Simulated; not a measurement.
# The substitutional impurity B_Si in SiC (F-43m) at charge −1

How does the lattice of SiC (F-43m) respond to B_Si at charge −1, and which states lie at the filling edge? The model is a cell of 54 host atoms with 1 Si taken out and 1 B put in.

Program: an electronic-structure code. Level of theory: plane-wave PAW DFT, r2SCAN, HSE06 and PBE0; relaxation and single points of a defect supercell at fixed charge in a uniform background. Results are calculated unless marked as measured.

Most raw output is cut from this account.

In doubt: a hybrid run on one k-point (step 3), which bears on gaps, levels and energies.

## (1) The structure

The cell holds 54 atoms: 26 Si, 27 C and 1 B. Cell: a = 9.242 Å, b = 9.242 Å, c = 9.242 Å, α = 60.0°, β = 60.0°, γ = 60.0°. It derives from SiC (space group F-43m). Nearest the centre at fractional (0.333, 0.667, 0.667): B35 at 0.00 Å, C30 at 1.89 Å, C34 at 1.89 Å, C36 at 1.89 Å, C18 at 1.89 Å, Si25 at 3.08 Å, Si23 at 3.08 Å, Si13 at 3.08 Å. The cell carries charge −1.

Coordinates:

```xyz
54
Lattice="0.0000 6.5349 6.5349 6.5349 0.0000 6.5349 6.5349 6.5349 0.0000" Properties=species:S:1:pos:R:3 pbc="T T T"
Si    0.0000    0.0000    0.0000
C     1.0891    1.0891    1.0891
Si    2.1783    2.1783    0.0000
C     3.2674    3.2674    1.0891
Si    4.3566    4.3566    0.0000
C     5.4457    5.4457    1.0891
Si    2.1783    0.0000    2.1783
C     3.2674    1.0891    3.2674
Si    4.3566    2.1783    2.1783
C     5.4457    3.2674    3.2674
Si    6.5349    4.3566    2.1783
C     7.6240    5.4457    3.2674
Si    4.3566    0.0000    4.3566
C     5.4457    1.0891    5.4457
Si    6.5349    2.1783    4.3566
C     7.6240    3.2674    5.4457
Si    8.7132    4.3566    4.3566
C     9.8023    5.4457    5.4457
Si    0.0000    2.1783    2.1783
C     1.0891    3.2674    3.2674
Si    2.1783    4.3566    2.1783
C     3.2674    5.4457    3.2674
Si    4.3566    6.5349    2.1783
C     5.4457    7.6240    3.2674
Si    2.1783    2.1783    4.3566
C     3.2674    3.2674    5.4457
Si    4.3566    4.3566    4.3566
C     5.4457    5.4457    5.4457
Si    6.5349    6.5349    4.3566
C     7.6240    7.6240    5.4457
Si    4.3566    2.1783    6.5349
C     5.4457    3.2674    7.6240
Si    6.5349    4.3566    6.5349
C     7.6240    5.4457    7.6240
B     8.7132    6.5349    6.5349
C     9.8023    7.6240    7.6240
Si    0.0000    4.3566    4.3566
C     1.0891    5.4457    5.4457
Si    2.1783    6.5349    4.3566
C     3.2674    7.6240    5.4457
Si    4.3566    8.7132    4.3566
C     5.4457    9.8023    5.4457
Si    2.1783    4.3566    6.5349
C     3.2674    5.4457    7.6240
Si    4.3566    6.5349    6.5349
C     5.4457    7.6240    7.6240
Si    6.5349    8.7132    6.5349
C     7.6240    9.8023    7.6240
Si    4.3566    4.3566    8.7132
C     5.4457    5.4457    9.8023
Si    6.5349    6.5349    8.7132
C     7.6240    7.6240    9.8023
Si    8.7132    8.7132    8.7132
C     9.8023    9.8023    9.8023
```

The host's dielectric constants go in as inputs: 7.06 for the electrons alone, 10.43 with the ions, computed on the host (DFPT, PBEsol, on the r2SCAN cell), and a cell off the functional's own equilibrium shifts the ionic part.

The cell's shortest repeat is 9.2 Å.

## (2) Geometry, r2SCAN

Each atom starts 0.05 Å or so off its site in a random direction: a symmetric start keeps its symmetry, and would miss off-centre moves and Jahn–Teller distortions. Forces are taken on a 2×2×2 shifted mesh. The cell holds 1 electron more than the neutral one, with a uniform background that keeps it neutral on the whole.

qm1.relax/input.yaml

```yaml
crystal:
  lattice:
    - [0.0, 2.17829624, 2.17829624]
    - [2.17829624, 0.0, 2.17829624]
    - [2.17829624, 2.17829624, 0.0]
  atoms:
    - { symbol: Si, position: [0.0, 0.0, 0.0] }
    - { symbol: C, position: [0.25, 0.25, 0.25] }
  supercell: [3, 3, 3]
  defects: [{ substitution: { at: 34, symbol: B } }]
total_charge: -1
basis:
  ecutwfc: 500
  xc_grid: 2
hamiltonian:
  xc: r2scan
  pseudopotentials: { kind: paw, paw: { folder: soft_1 } }
kpoints:
  mp_grid: { grid: [2, 2, 2], shift: [0.5, 0.5, 0.5] }
scf:
  occupations: { method: fixed }
  max_iter: 100
output:
  forces: true
  charged_corrections:
    epsilon: 7.06
    static_epsilon: 10.43
    defect_position: [0.333333, 0.666667, 0.666667]
relax:
  f_tol: 0.02
  max_steps: 60
  random_displacement: { amplitude: 0.05, seed: 4575 }
checkpoint:
  write: "../qm1.relax.run"
  compress: false
  write_wavefunctions: true
  write_every: 100000
```

Run with:

```
dft run input.yaml --threads 8 --pin off --max-ram 18841MiB --backend cpu --events-out ev --progress --plain --runs-dir out
```

Run time: 50 s. Hardware: 8 threads of Arm Neoverse V2, shared host; peak memory 2.8 GiB.

The steps of the relaxation:

| step | energy less that of the first step (eV) | largest force component (eV/Å) |
| --- | --- | --- |
| 1 | 0.0000 | 2.3974 |
| 2 | -1.5905 | 1.1089 |
| 3 | -2.0614 | 0.0810 |
| 4 | -2.0636 | 0.0080 |
| 5 | -2.0636 | 0.0080 |

The atoms that moved most (Å, from the sites as typed, ahead of the random displacement, the mean shift of all atoms taken out):

| atom | dx | dy | dz | length |
| --- | --- | --- | --- | --- |
| C36 | -0.062 | -0.062 | -0.063 | 0.108 |
| C30 | 0.062 | -0.062 | 0.062 | 0.108 |
| C34 | 0.062 | 0.062 | -0.062 | 0.107 |
| C18 | -0.062 | 0.062 | 0.062 | 0.107 |
| Si53 | 0.007 | -0.027 | -0.027 | 0.039 |
| Si23 | -0.027 | 0.007 | -0.027 | 0.039 |
| Si31 | -0.027 | -0.027 | 0.007 | 0.039 |
| Si47 | 0.027 | -0.027 | -0.007 | 0.039 |

The largest force component ends at 0.0080 eV/Å, within the tolerance of 0.02 eV/Å. The energy fell by 2.06 eV, counted from the randomly displaced start.

Neighbours of B35 at the end:

| atom | distance (Å) |
| --- | --- |
| C30 | 1.779 |
| C34 | 1.779 |
| C18 | 1.779 |
| C36 | 1.780 |
| Si33 | 3.042 |
| Si17 | 3.042 |
| Si29 | 3.042 |
| Si51 | 3.043 |
| Si47 | 3.043 |
| Si5 | 3.043 |
| Si21 | 3.043 |
| Si13 | 3.043 |
| Si25 | 3.043 |
| Si23 | 3.043 |
| Si53 | 3.043 |
| Si31 | 3.044 |

## (3) Relaxing the atoms, HSE06

A change of functional changes the forces, most of all where a carrier localises, so the structure is relaxed again under HSE06.

The sampling is now one point at (¼, ¼, ¼).

qm1.hrelax/input.yaml

```yaml
crystal:
  checkpoint: "../qm1.relax.run"
  host: checkpoint
total_charge: -1
basis:
  ecutwfc: 420
  xc_grid: 2
hamiltonian:
  xc: hse06
  pseudopotentials: { kind: paw, paw: { folder: soft_1 } }
kpoints:
  mp_grid: { grid: [1, 1, 1], shift: [0.25, 0.25, 0.25] }
scf:
  occupations: { method: fixed }
  max_iter: 100
output:
  forces: true
  charged_corrections:
    epsilon: 7.06
    static_epsilon: 10.43
    defect_position: [0.333333, 0.666667, 0.666667]
relax:
  f_tol: 0.03
  max_steps: 40
  escape_saddle: false
checkpoint:
  write: "../qm1.hrelax.run"
  compress: false
  write_wavefunctions: true
  write_every: 100000
```

Run time: 63 s. Hardware: 8 threads; peak memory 1.2 GiB.

The steps of the relaxation:

| step | energy less that of the first step (eV) | largest force component (eV/Å) |
| --- | --- | --- |
| 1 | 0.0000 | 0.1572 |
| 2 | -0.0062 | 0.0588 |
| 3 | -0.0096 | 0.0114 |

The largest force component ends at 0.0114 eV/Å, within the tolerance of 0.03 eV/Å. The energy fell by 0.01 eV.

Neighbours of B35 at the end:

| atom | distance (Å) |
| --- | --- |
| C30 | 1.778 |
| C18 | 1.778 |
| C34 | 1.778 |
| C36 | 1.787 |
| Si29 | 3.037 |
| Si33 | 3.037 |
| Si17 | 3.037 |
| Si25 | 3.043 |
| Si47 | 3.043 |
| Si21 | 3.044 |
| Si51 | 3.044 |
| Si13 | 3.044 |
| Si5 | 3.044 |
| Si31 | 3.046 |
| Si53 | 3.046 |
| Si23 | 3.046 |

## (4) Levels and charges at this geometry

The relaxed structure is kept and the sampling changed to a 2×2×2 shifted mesh. This run also reports how far each state near the gap is spread.

The sampling is now a 2×2×2 shifted mesh.

qm1.hyb/input.yaml

```yaml
crystal:
  checkpoint: "../qm1.hrelax.run"
  host: checkpoint
total_charge: -1
basis:
  ecutwfc: 420
  xc_grid: 2
hamiltonian:
  xc: hse06
  pseudopotentials: { kind: paw, paw: { folder: soft_1 } }
kpoints:
  mp_grid: { grid: [2, 2, 2], shift: [0.5, 0.5, 0.5] }
scf:
  occupations: { method: fixed }
  max_iter: 100
output:
  forces: true
  charged_corrections:
    epsilon: 7.06
    static_epsilon: 10.43
    defect_position: [0.333333, 0.666667, 0.666667]
  eigenvalues: true
  eigenstates: { localisation: true }
  populations: true
checkpoint:
  read: "../qm1.hrelax.run"
  write: "../qm1.hyb.run"
  compress: false
  write_wavefunctions: false
  write_every: 100000
```

Run time: 2.6 min. Hardware: 8 threads; peak memory 7.5 GiB; 19 min of CPU time.

Under HSE06 at a 2×2×2 shifted mesh the largest force component on this structure is 0.20 eV/Å, so it isn't at rest in these settings.

From eigenstates.tsv, first k-point; energies on the run's zero. The participation number counts the atoms that a state is spread over, of 54; bands count from 0.

| spin | band | energy (eV) | occupation | participation | largest share on | share |
| --- | --- | --- | --- | --- | --- | --- |
| both | 102 | 7.889 | 2.00 | 37.7 | C36 | 0.05 |
| both | 103 | 8.126 | 2.00 | 41.2 | C36 | 0.04 |
| both | 104 | 8.126 | 2.00 | 41.2 | C34 | 0.04 |
| both | 105 | 8.146 | 2.00 | 27.1 | C36 | 0.10 |
| both | 106 | 8.731 | 2.00 | 34.4 | C30 | 0.07 |
| both | 107 | 8.731 | 2.00 | 34.4 | C34 | 0.07 |
| both | 108 | 12.136 | 0.00 | 49.2 | Si3 | 0.03 |
| both | 109 | 12.136 | 0.00 | 49.2 | Si45 | 0.03 |
| both | 110 | 12.160 | 0.00 | 49.2 | Si9 | 0.03 |
| both | 111 | 12.910 | 0.00 | 50.6 | Si11 | 0.03 |
| both | 112 | 12.915 | 0.00 | 49.8 | Si49 | 0.03 |

Under HSE06 at the first k-point of a 2×2×2 shifted mesh, the highest filled state is spread over 34 of 54 atoms, and the lowest empty one, 3.40 eV above it, is spread over 49 of 54 atoms.

Löwdin populations of the atoms near the centre, and their excess over far atoms of the same element, which can also hold differences between inequivalent host sites (the log counts sites from 0):

| atom | distance from the centre (Å) | electrons | excess |
| --- | --- | --- | --- |
| B35 | 0.02 | 2.940 | - |
| C30 | 1.77 | 4.806 | -0.156 |
| C36 | 1.78 | 4.808 | -0.153 |
| C34 | 1.78 | 4.806 | -0.156 |
| C18 | 1.79 | 4.806 | -0.156 |
| Si53 | 3.03 | 2.990 | 0.010 |
| Si47 | 3.03 | 2.989 | 0.009 |
| Si51 | 3.04 | 2.989 | 0.009 |

## (5) Single point, PBE0

PBE0 on the same structure is run to see how far the result rests on the functional.

qm1.hyb2/input.yaml, as its differences from qm1.hyb/input.yaml of step 4:

```diff
@@ -8,3 +8,3 @@
 hamiltonian:
-  xc: hse06
+  xc: pbe0
   pseudopotentials: { kind: paw, paw: { folder: soft_1 } }
@@ -22,7 +22,5 @@
   eigenvalues: true
-  eigenstates: { localisation: true }
-  populations: true
 checkpoint:
   read: "../qm1.hrelax.run"
-  write: "../qm1.hyb.run"
+  write: "../qm1.hyb2.run"
   compress: false
```

Run time: 2.4 min. Hardware: 8 threads; peak memory 7.4 GiB; 18 min of CPU time.

Under PBE0 at a 2×2×2 shifted mesh the largest force component on this structure is 0.20 eV/Å, so it isn't at rest in these settings. Filled and empty levels lie 3.49 eV apart.

## (6) Results

| Quantity | Value |
| --- | --- |
| charge | −1 |
| total moment | none, the run has no spin polarisation |
| energy gained in the first finished relaxation of this state as set up | 2.06 eV, from the randomly displaced start |
| largest displacement from the ideal sites (HSE06) | 0.11 Å, counted against the far atoms |
| neighbours of B35 (HSE06) | C 1.78, C 1.78, C 1.78, C 1.79, Si 3.04, Si 3.04, Si 3.04, Si 3.04, Si 3.04, Si 3.04, Si 3.04, Si 3.04, Si 3.04, Si 3.05 Å |
| move of B35 off its site | 0.01 Å |
| highest filled state at the first k-point | spread over 34 of 54 atoms |
| lowest empty state at the first k-point | 3.40 eV above it, spread over 49 of 54 atoms |

**Reading.** At charge −1 the cell relaxes by 2.06 eV from its start (a figure that depends in part on that start) in its first finished relaxation; after the last one (HSE06) atoms stand up to 0.11 Å from the ideal sites; at the first k-point the highest filled state is spread over 34 of 54 atoms and the lowest empty one lies 3.40 eV above it. The energy fell by 2.064 eV from the randomly displaced start; against the sites as typed, C36 ends farthest off, by 0.11 Å, once the mean shift is taken out. Under HSE06, from the first step to the last the energy fell by 0.010 eV, and the largest move was 0.009 Å (B35). Under HSE06 at a 2×2×2 shifted mesh the largest force component on this structure is 0.20 eV/Å, so it isn't at rest in these settings. Keep in mind: the structures are those of HSE06; force components of up to 0.20 eV/Å remain in a run at the final settings.

[Logs are printed without paths, hosts, clocks, repeated set-up lines and the standing remarks that a program may print on its own settings, such as how far it seeks lower states.]

[Hosts, paths, dates, database ids (printed as entryN), source tags and the programs' standing remarks are cut or masked in the printed files.]

[A defect's name tells the site on which it was built; relaxed atoms can leave that site.]

[For some hosts the program warned that the k-mesh of the response run may be too coarse for force constants and the static dielectric constant; such warnings are not shown here.]
